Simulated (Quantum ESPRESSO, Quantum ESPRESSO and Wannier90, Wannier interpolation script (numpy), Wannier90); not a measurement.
**Berry curvature and Hall response of 1T MoBr2 monolayer**

Wanted: a Wannier model of 1T MoBr2 monolayer with spin–orbit coupling, checked against the run, and its Hall response.

Main program and level: Quantum ESPRESSO and Wannier90; PBE, plane waves, spinors with spin–orbit coupling; Wannier interpolation.

## Step 1: Set-up

The cell holds 3 atoms: 1 Mo and 2 Br. Cell: a = 3.759 Å, b = 3.759 Å, c = 16.160 Å, α = 90.0°, β = 90.0°, γ = 120.0°. own sheet built from covalent radii, 13 A of vacuum; start for a relaxation. Vacuum lies along c.

 

## Step 2: Coarse relaxation

The built sheet is only a guess, so atoms and in-plane cell are relaxed first, cheaply: no spin–orbit coupling and a coarse mesh. The height of the cell is held.

Contents of relax.in:

```
&control
  calculation = 'vc-relax', prefix = 'w', outdir = './tmp', pseudo_dir = './pseudo', forc_conv_thr = 2e-03, etot_conv_thr = 1e-5, nstep = 45
/
&system
  ibrav = 0, nat = 3, ntyp = 2
  ecutwfc = 72
  occupations = 'smearing', smearing = 'fd', degauss = 0.003675
  nspin = 2
  starting_magnetization(1) = 0.214
/
&electrons
  conv_thr = 1e-09, mixing_beta = 0.4, electron_maxstep = 100
/
&ions
/
&cell
  cell_dofree = '2Dxy', press_conv_thr = 2.0
/
CELL_PARAMETERS angstrom
 3.7592800000 0.0000000000 0.0000000000
 -1.8796400000 3.2556320000 0.0000000000
 0.0000000000 0.0000000000 16.1600000000
ATOMIC_SPECIES
 Mo 1.0 Mo.upf
 Br 1.0 Br.upf
ATOMIC_POSITIONS crystal
 Mo 0.0000000000 0.0000000000 0.5000000000
 Br 0.3333333300 0.6666666700 0.5978343400
 Br 0.6666666700 0.3333333300 0.4021656600
K_POINTS automatic
 5 5 1 0 0 0
```

The run is started by

```console
$ OMP_NUM_THREADS=1 mpirun -n 4 pw.x -nk 4 -in relax.in > relax.out
```

What it wrote:

```text
[excerpt: banner, timings and solver notes left out]
Program PWSCF v.7.5 starts
     bravais-lattice index     =            0
     lattice parameter (alat)  =       7.1040  a.u.
     unit-cell volume          =    1334.6824 (a.u.)^3
     number of atoms/cell      =            3
     number of atomic types    =            2
     number of electrons       =        28.00
     number of Kohn-Sham states=           18
[...]
Called by *egterg:
     Called by h_psi:
                                        0.00s GPU  (     916 calls)
     General routines
     Parallel routines
=------------------------------------------------------------------------------=
   JOB DONE.
=------------------------------------------------------------------------------=
=------------------------------------------------------------------------------=
   JOB DONE.
=------------------------------------------------------------------------------=
[key lines of the parts left out:]
!    total energy              =    -203.49863652 Ry
total magnetization       =     2.00 Bohr mag/cell
the Fermi energy is     1.2596 ev
convergence has been achieved in  15 iterations
```

Wall time 2.1 min (4 MPI ranks of Arm Neoverse V1, shared host).

Over 6 geometries the lattice constant goes from 3.759 to 3.725 Å and the thickness between the outer atoms from 3.16 to 3.07 Å; the total force ends at 0.0014 eV/Å.

## Step 3: Relaxation

A finer mesh and a tighter force limit finish the relaxation; a new start also renews the basis for the changed cell.

Contents of relax.in:

```
&control
  calculation = 'vc-relax', prefix = 'w', outdir = './tmp', pseudo_dir = './pseudo', forc_conv_thr = 4e-04, etot_conv_thr = 1e-5, nstep = 45
/
&system
  ibrav = 0, nat = 3, ntyp = 2
  ecutwfc = 72
  occupations = 'smearing', smearing = 'fd', degauss = 0.003675
  nspin = 2
  starting_magnetization(1) = 0.214
/
&electrons
  conv_thr = 1e-09, mixing_beta = 0.4, electron_maxstep = 100
/
&ions
/
&cell
  cell_dofree = '2Dxy', press_conv_thr = 0.5
/
CELL_PARAMETERS angstrom
 3.7248268994 0.0000000000 0.0000000000
 -1.8624134497 3.2257947196 0.0000000000
 0.0000000000 0.0000000000 16.1600000000
ATOMIC_SPECIES
 Mo 1.0 Mo.upf
 Br 1.0 Br.upf
ATOMIC_POSITIONS crystal
 Mo -0.0000000000 0.0000000000 0.5000000000
 Br 0.3333333333 0.6666666667 0.5949732458
 Br 0.6666666667 0.3333333333 0.4050267542
K_POINTS automatic
 7 7 1 0 0 0
```

What it wrote:

```text
[excerpt: banner, timings and solver notes left out]
[banner, memory and clock lines left out]
     bravais-lattice index     =            0
     lattice parameter (alat)  =       7.0389  a.u.
     unit-cell volume          =    1310.3303 (a.u.)^3
     number of atoms/cell      =            3
     number of atomic types    =            2
     number of electrons       =        28.00
[...]
-0.00000336   0.00000000  -0.00000000           -0.49        0.00       -0.00
  -0.00000000  -0.00000336  -0.00000000           -0.00       -0.49       -0.00
   0.00000000   0.00000000  -0.00000138            0.00        0.00       -0.20
     XML data file, charge density, pseudopotentials, collected wavefunctions
                                        0.00s GPU  (    1078 calls)
                                        0.00s GPU  (    1078 calls)
[key lines of the parts left out:]
!    total energy              =    -203.50050725 Ry
total magnetization       =     2.00 Bohr mag/cell
the Fermi energy is     1.2529 ev
convergence has been achieved in  16 iterations
```

Run time: 2.3 min. Hardware: 4 MPI ranks.

Over 6 geometries the lattice constant goes from 3.725 to 3.721 Å and the thickness between the outer atoms from 3.07 to 3.08 Å; the total force ends at 0.014 eV/Å.

## Step 4: SCF on spinors

Anomalous and spin Hall currents need spin–orbit coupling here, so the states are spinors from the start. The run fixes the density and the energy scale for the windows of the Wannier step. With the coupling on, the direction of the moments lowers the symmetry and decides which components may be finite.

Starting order: parallel moments, majority spin along (0.00, 0.00, 1.00).

Contents of scf.in:

```
&control
  calculation = 'scf', prefix = 'w', outdir = './tmp', pseudo_dir = './pseudo'
/
&system
  ibrav = 0, nat = 3, ntyp = 2
  ecutwfc = 68
  occupations = 'smearing', smearing = 'fd', degauss = 0.003675
  nbnd = 39
  noncolin = .true., lspinorb = .true.
  starting_magnetization(1) = 0.214, angle1(1) = 0.0000, angle2(1) = 0.0000
/
&electrons
  conv_thr = 1e-09, mixing_beta = 0.4, mixing_mode = 'plain', electron_maxstep = 100
/
CELL_PARAMETERS angstrom
 3.72128675 0.00000000 0.00000000
 -1.86064338 3.22272886 0.00000000
 0.00000000 0.00000000 16.16000000
ATOMIC_SPECIES
 Mo 1.0 Mo.upf
 Br 1.0 Br.upf
ATOMIC_POSITIONS crystal
 Mo 0.00000000 0.00000000 0.50000000
 Br 0.33333333 0.66666667 0.59517616
 Br 0.66666667 0.33333333 0.40482384
K_POINTS automatic
 7 7 1 0 0 0
```

The run is started by

```console
$ OMP_NUM_THREADS=1 mpirun -n 4 pw.x -nk 4 -in scf.in > scf.out
```

What it wrote:

```text
[excerpt: banner, timings and solver notes left out]
[banner, memory and clock lines left out]
     bravais-lattice index     =            0
     lattice parameter (alat)  =       7.0322  a.u.
     unit-cell volume          =    1307.8407 (a.u.)^3
     number of atoms/cell      =            3
     number of atomic types    =            2
     number of electrons       =        28.00
     number of Kohn-Sham states=           39
     kinetic-energy cutoff     =      68.0000  Ry
     charge density cutoff     =     272.0000  Ry
     scf convergence threshold =      1.0E-09
     mixing beta               =       0.4000
     number of iterations used =            8  plain     mixing
     Exchange-correlation= PBE
                           (   1   4   3   4   0   0   0)
     Noncollinear calculation with spin-orbit
     celldm(1)=   7.032213  celldm(2)=   0.000000  celldm(3)=   0.000000
     celldm(4)=   0.000000  celldm(5)=   0.000000  celldm(6)=   0.000000
     crystal axes: (cart. coord. in units of alat)
               a(1) = (   1.000000   0.000000   0.000000 )
               a(2) = (  -0.500000   0.866025   0.000000 )
               a(3) = (   0.000000   0.000000   4.342584 )
     reciprocal axes: (cart. coord. in units 2 pi/alat)
               b(1) = (  1.000000  0.577350 -0.000000 )
               b(2) = (  0.000000  1.154701  0.000000 )
               b(3) = (  0.000000 -0.000000  0.230278 )
     PseudoPot. # 1 for Mo read from file:
     ./pseudo/Mo.upf
     Pseudo is Norm-conserving + core correction, Zval = 14.0
     Generated using ONCVPSP code by D. R. Hamann
     PseudoPot. # 2 for Br read from file:
     ./pseudo/Br.upf
     Pseudo is Norm-conserving + core correction, Zval =  7.0
     Generated using ONCVPSP code by D. R. Hamann
     atomic species   valence    mass     pseudopotential
     Mo               14.00     1.00000     Mo( 1.00)
     Br                7.00     1.00000     Br( 1.00)
     12 Sym. Ops., with inversion, found
   Cartesian axes
     site n.     atom                  positions (alat units)
         1        Mo     tau(   1) = (   0.0000000   0.0000000   2.1712920  )
         2        Br     tau(   2) = (  -0.0000000   0.5773503   2.5846024  )
         3        Br     tau(   3) = (   0.5000000   0.2886751   1.7579815  )
     number of k points=     8  Fermi-Dirac smearing, width (Ry)=  0.0037
                       cart. coord. in units 2pi/alat
        k(    1) = (   0.0000000   0.0000000   0.0000000), wk =   0.0204082
[... cut ...]
    -0.6438   0.4623   0.5250   0.6925   1.9336   2.0764   2.1482   2.4137
     2.7368   2.9744   5.0664   5.2211   5.4917   5.6677   5.8958
          k = 0.0000 0.4949 0.0000 ( 12404 PWs)   bands (ev):
   -60.5281 -59.3690 -36.1554 -35.7112 -33.9843 -33.3369 -33.0615 -32.6571
   -15.6331 -15.6049 -15.4902 -15.4673  -5.8815  -5.6675  -5.0021  -4.9044
    -4.3121  -4.1993  -3.9867  -3.8973  -3.5690  -3.5029  -3.1004  -3.0539
    -0.8627   0.2780   0.6588   0.8995   2.2808   2.5026   2.6162   2.9198
     3.1762   3.5673   4.9156   5.1331   5.1868   5.4789   6.7285
          k = 0.1429 0.2474 0.0000 ( 12377 PWs)   bands (ev):
   -60.5302 -59.3711 -36.1410 -35.7079 -33.9602 -33.3263 -33.0646 -32.6324
   -15.9054 -15.8696 -15.5982 -15.5763  -5.1883  -4.9923  -4.8628  -4.7008
    -4.3121  -4.1524  -3.8711  -3.6941  -3.3012  -3.1762  -2.8227  -2.7894
    -0.1959   0.0183   0.6738   1.1598   1.2049   2.0774   2.0810   2.1695
     2.6644   2.7116   4.8797   5.0176   5.4516   5.5583   5.8899
          k = 0.1429 0.4124 0.0000 ( 12384 PWs)   bands (ev):
   -60.5285 -59.3694 -36.1529 -35.7106 -33.9804 -33.3348 -33.0621 -32.6535
   -15.6508 -15.6220 -15.5396 -15.5161  -5.4729  -5.2780  -5.0306  -4.8833
    -4.3446  -4.2468  -4.0623  -3.9731  -3.7195  -3.6091  -3.2565  -3.1825
    -0.3538   0.3929   0.8110   0.8962   1.7750   2.1630   2.4521   2.7332
     2.7672   3.3554   5.6709   5.8617   5.8912   6.2040   6.2733
          k = 0.1429 0.5774 0.0000 ( 12386 PWs)   bands (ev):
   -60.5277 -59.3686 -36.1582 -35.7118 -33.9893 -33.3385 -33.0610 -32.6627
   -15.5757 -15.5490 -15.4675 -15.4444  -5.8101  -5.6086  -5.0036  -4.9011
    -4.2758  -4.2249  -3.9947  -3.9360  -3.8619  -3.7839  -3.4827  -3.4286
    -0.4558   0.6508   0.7068   0.8319   2.2225   2.3577   2.4485   2.9596
     2.9961   3.6430   5.4009   5.6062   5.7830   5.8760   7.3598
          k = 0.2857 0.4949 0.0000 ( 12365 PWs)   bands (ev):
   -60.5275 -59.3684 -36.1593 -35.7121 -33.9915 -33.3390 -33.0608 -32.6656
   -15.5110 -15.4984 -15.4863 -15.4732  -5.4188  -5.2520  -5.0359  -4.8824
    -4.6657  -4.5196  -4.1595  -4.0467  -3.9898  -3.8572  -3.6804  -3.5874
     0.0725   0.4190   0.7293   1.5358   1.7017   2.2659   2.3020   2.7974
     2.8540   3.4236   6.1167   6.5561   6.6483   6.8149   6.8533
     the Fermi energy is     1.2592 ev
!    total energy              =    -203.49720966 Ry
     estimated scf accuracy    <          9.2E-10 Ry
     smearing contrib. (-TS)   =      -0.00069721 Ry
     internal energy E=F+TS    =    -203.49651245 Ry
     The total energy is F=E-TS. E is the sum of the following terms:
     one-electron contribution =    -693.74958161 Ry
     hartree contribution      =     348.90097334 Ry
     xc contribution           =     -41.39776004 Ry
     ewald contribution        =     182.74985587 Ry
     total magnetization       =    -0.00    -0.00     1.99 Bohr mag/cell
     absolute magnetization    =     2.04 Bohr mag/cell
     convergence has been achieved in  12 iterations
     XML data file, charge density, pseudopotentials, collected wavefunctions
                                        0.00s GPU  (     141 calls)
                                        0.00s GPU  (     141 calls)
```

Wall time 58 s (4 MPI ranks).

This step gave:

```yaml
fermi_energy: 1.259 eV
magnetization: 0, 0, 1.99 μB
absolute_magnetization: 2.04 μB
```

Spin moment in the sphere by atom:

```tsv
atom	x (μB)	y (μB)	z (μB)	size
Mo1	0.00	0.00	1.54	1.54
Br2	0.00	0.00	0.02	0.02
Br3	0.00	0.00	0.02	0.02
```

The run ends ferromagnetic, in the typed pattern.

## Step 5: Reference path

A path that lies mostly off the mesh serves as the test of the interpolation.

Contents of bands.in:

```
&control
  calculation = 'bands', prefix = 'w', outdir = './tmp', pseudo_dir = './pseudo', verbosity = 'low'
/
&system
  ibrav = 0, nat = 3, ntyp = 2
  ecutwfc = 68
  occupations = 'smearing', smearing = 'fd', degauss = 0.003675
  nbnd = 39
  noncolin = .true., lspinorb = .true.
  starting_magnetization(1) = 0.214, angle1(1) = 0.0000, angle2(1) = 0.0000
/
&electrons
  conv_thr = 1e-09, mixing_beta = 0.4, mixing_mode = 'plain', electron_maxstep = 100, diago_full_acc = .true.
/
CELL_PARAMETERS angstrom
 3.72128675 0.00000000 0.00000000
 -1.86064338 3.22272886 0.00000000
 0.00000000 0.00000000 16.16000000
ATOMIC_SPECIES
 Mo 1.0 Mo.upf
 Br 1.0 Br.upf
ATOMIC_POSITIONS crystal
 Mo 0.00000000 0.00000000 0.50000000
 Br 0.33333333 0.66666667 0.59517616
 Br 0.66666667 0.33333333 0.40482384
K_POINTS crystal_b
4
 0.00000000 0.00000000 0.00000000 10
 0.50000000 -0.00000000 0.00000000 10
 0.33333333 0.33333333 0.00000000 10
 0.00000000 0.00000000 0.00000000 10
```

The run is started by

```console
$ OMP_NUM_THREADS=1 mpirun -n 4 pw.x -nk 4 -in bands.in > bands.out
```

What it wrote:

```text
[excerpt: banner, timings and solver notes left out]
[banner, memory and clock lines left out]
     bravais-lattice index     =            0
     lattice parameter (alat)  =       7.0322  a.u.
     unit-cell volume          =    1307.8407 (a.u.)^3
     number of atoms/cell      =            3
     number of atomic types    =            2
     number of electrons       =        28.00
     number of Kohn-Sham states=           39
     kinetic-energy cutoff     =      68.0000  Ry
     charge density cutoff     =     272.0000  Ry
     Exchange-correlation= PBE
[...]
2.8493   2.9780   3.4140   3.6239   4.5903   4.6667   4.9204
          k = 0.0000 0.0000 0.0000 ( 12363 PWs)   bands (ev):
   -60.5328 -59.3737 -36.1261 -35.7049 -33.9343 -33.3156 -33.0680 -32.6053
   -16.2264 -16.1829 -15.6533 -15.6336  -5.6797  -5.3891  -4.2378  -4.0494
    -3.9711  -3.7365  -3.2448  -3.2180  -2.4099  -2.3948  -2.1017  -2.0815
    -0.3191  -0.3102  -0.0111   0.9684   0.9785   1.3270   2.2864   2.4185
     2.9364   3.0276   3.2881   3.5047   4.4680   4.5516   4.8602
     XML data file, pseudopotentials, collected wavefunctions
                                        0.00s GPU  (     559 calls)
                                        0.00s GPU  (     559 calls)
```

Run time: 2.6 min. Hardware: 4 MPI ranks.

## Step 6: States on the Wannier mesh

This interface needs every point of a uniform mesh, without symmetry, and many empty states for the outer window.

Contents of nscf.in:

```
&control
  calculation = 'nscf', prefix = 'w', outdir = './tmp', pseudo_dir = './pseudo', verbosity = 'low'
/
&system
  ibrav = 0, nat = 3, ntyp = 2
  ecutwfc = 68
  occupations = 'smearing', smearing = 'fd', degauss = 0.003675
  nbnd = 102
  noncolin = .true., lspinorb = .true.
  starting_magnetization(1) = 0.214, angle1(1) = 0.0000, angle2(1) = 0.0000
  nosym = .true., noinv = .true.
/
&electrons
  conv_thr = 1e-09, mixing_beta = 0.4, mixing_mode = 'plain', electron_maxstep = 100, diago_full_acc = .true.
/
CELL_PARAMETERS angstrom
 3.72128675 0.00000000 0.00000000
 -1.86064338 3.22272886 0.00000000
 0.00000000 0.00000000 16.16000000
ATOMIC_SPECIES
 Mo 1.0 Mo.upf
 Br 1.0 Br.upf
ATOMIC_POSITIONS crystal
 Mo 0.00000000 0.00000000 0.50000000
 Br 0.33333333 0.66666667 0.59517616
 Br 0.66666667 0.33333333 0.40482384
K_POINTS crystal
16
 0.0000000000 0.0000000000 0.0000000000 0.06250000
 0.0000000000 0.2500000000 0.0000000000 0.06250000
 0.0000000000 0.5000000000 0.0000000000 0.06250000
 ... (the rest of the uniform mesh)
```

The run is started by

```console
$ OMP_NUM_THREADS=1 mpirun -n 4 pw.x -nk 4 -in nscf.in > nscf.out
```

What it wrote:

```text
[excerpt: banner, timings and solver notes left out]
[banner, memory and clock lines left out]
     bravais-lattice index     =            0
     lattice parameter (alat)  =       7.0322  a.u.
     unit-cell volume          =    1307.8407 (a.u.)^3
     number of atoms/cell      =            3
     number of atomic types    =            2
     number of electrons       =        28.00
     number of Kohn-Sham states=          102
     kinetic-energy cutoff     =      68.0000  Ry
     charge density cutoff     =     272.0000  Ry
[...]
11.9145  11.9842  12.1120  12.1930  12.5672  12.6456  12.9888  13.1533
    14.1415  14.2338  14.6103  14.7256  14.8578  14.9704  15.3235  15.4531
    15.6656  15.7804  15.8185  15.9128  16.4513  16.4826  16.5923  16.6309
    16.9101  16.9952  17.7084  17.8736  18.4125  18.5560  18.6099  18.7449
    18.9648  19.0015  19.1833  19.2062  19.7800  19.8568
     the Fermi energy is     1.4106 ev
     (compare with:     1.2592 eV, computed in scf)
     XML data file, pseudopotentials, collected wavefunctions
                                        0.00s GPU  (     252 calls)
                                        0.00s GPU  (     252 calls)
```

Elapsed: 4.7 min, on 4 MPI ranks.

## Step 7: Overlaps, projections and spin matrices

Overlaps between neighbouring points give spreads and the position operator; the spin matrices serve the spin current.

Contents of pw2wan.in:

```
&inputpp
  outdir = './tmp', prefix = 'w', seedname = 'w'
  write_mmn = .true., write_amn = .true., write_spn = .true., spn_formatted = .true.
/
```

The run is started by

```console
$ OMP_NUM_THREADS=1 mpirun -n 4 pw2wannier90.x -in pw2wan.in > pw2wannier90.out
```

What it wrote:

```text
[excerpt: banner, timings and solver notes left out]
[banner, memory and clock lines left out]
     Reading nscf_save data
     ./tmp/w.save/
     IMPORTANT: XC functional enforced from input :
     Exchange-correlation= PBE
                           (   1   4   3   4   0   0   0)
     Any further DFT definition will be discarded
     Please, verify this is what you really want
     Reading collected, re-writing distributed wavefunctions
      Spin CASE ( non-collinear )
  Wannier mode is: standalone
  -----------------
  *** Reading nnkp
  -----------------
[...]
0.000000    0.000000    2.171292  2  1  1    1.000000
[... cut ...]
  *** Compute  A projections
  Number of local k points =       16
  AMN calculated
  ---------------
  *** Compute  M
  ---------------
  Number of local k points =       16
  MMN calculated
  ------------------
  *** Compute  Spin
  ------------------
  Number of local k points =       16
  SPIN calculated
  *** Orbital terms are not computed
  *** SHC terms are not computed
  ----------------
  *** Write bands
  ----------------
  *** Plot info is not printed
  *** Parity info is not printed
  ------------
  *** Stop pp
  ------------
     Internal routines:
     Internal routines:
```

The job ended after 38 s (4 MPI ranks).

(Part 1 of 3 ends here.)

[Logs and program files are shortened in this print: banners, set-up blocks, solver, clock and traceback lines can be left out without a mark of their own.]

[Logs are printed without paths, hosts, clocks, repeated set-up lines and the standing remarks that a program may print on its own settings, such as how far it seeks lower states.]

[Hosts, paths, dates, database ids (printed as entryN), source tags and the programs' standing remarks are cut or masked in the printed files.]

[Where a cell is said to come from a database of computed structures, the database is the Materials Project.]

[Lattice constants of own cells that a recipe calls measured were typed without a cited source.]
